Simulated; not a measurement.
Records of electronic-structure calculations.

### Lattice dynamics of SnGe (model cell, started as wurtzite)

Symmetry: P6_3mc, No. 186, hexagonal system. Conventional cell: a = 4.268 Å, b = 4.268 Å, c = 7.027 Å, α = 90.00°, β = 90.00°, γ = 120.00°. Nearest to Ge lie 4 Sn at 2.62 to 2.63 Å. Nearest to Sn lie 4 Ge at 2.62 to 2.63 Å. Farther neighbours are not listed.

```
Ge Sn
1.0
     4.26751    0.00000    0.00000
    -2.13375    3.69578    0.00000
     0.00000    0.00000    7.02682
Ge Sn
2 2
Direct
  0.33333 0.66667 0.00029
  0.66667 0.33333 0.50029
  0.33333 0.66667 0.37471
  0.66667 0.33333 0.87471
```

```yaml
method: DFT LDA, scalar-relativistic, plane waves, PAW; PAW set soft_1
program: unnamed code
settings_of_one_run: cutoff 420 eV, 12×12×6 k-mesh, 3×3×2 q-mesh, Methfessel-Paxton occupations, smearing width 0.2 eV, PAW set soft 1
cost: 4 runs, 14 min in all on 4 threads of AMD EPYC 9R45 (Zen 5), shared host (the runs of this entry)
notes: The structure was built from a prototype and need not be the compound’s stable phase. The program’s warnings: phonon interpolation lacks quadrupole term. Where the functional closes the gap at Γ, the partly filled states at that one point of a Γ-centred mesh soften the zone-centre modes by up to a few per cent. With no gap, or one that is small against the smearing, the frequencies hang on the k mesh and the smearing, most of all near Kohn anomalies. Spin-orbit coupling is left out, which can matter for the heavy elements here. The PAW files were made for PBE and serve the other functionals too. The starting cell was built on a prototype and not taken from a measurement, so the phase need not exist. These are harmonic frequencies at zero temperature: anharmonic shifts, linewidths and thermal expansion are left out.
space_group_after_relaxation_within_0p01_a: P6_3mc
volume_per_atom: 27.7 Å³
electronic_character: no gap on this mesh
highest_optical_mode_at_the_zone_centre_no_lo_to_term: 237 cm⁻¹
lowest_optical_zone_centre_mode: 37.0 cm⁻¹
lowest_mode_on_the_q_mesh_acoustic_modes_at_gamma_apart: 36.6 cm⁻¹
highest_frequency_on_the_path_or_at_a_solved_wavevector: 237 cm⁻¹
zero_point_energy_per_atom: 28.0 meV
heat_capacity_at_300_k: 23.6 J/(mol atoms K)
vibrational_entropy_at_300_k: 38.1 J/(mol atoms K)
debye_temperature_second_moment: 313 K
imaginary_modes_on_the_3x3x2_q_mesh: none
```

The structure is a minimum as far as tested: no mode is imaginary at the 6 irreducible wavevectors of the 3×3×2 mesh, and the softest away from the acoustic zeros lies at 37 cm⁻¹. The optical modes at Γ span 37 to 237 cm⁻¹.

[Logs are printed without paths, hosts, clocks, repeated set-up lines and the standing remarks that a program may print on its own settings, such as how far it seeks lower states.]

[Hosts, paths, dates, database ids (printed as entryN), source tags and the programs' standing remarks are cut or masked in the printed files.]
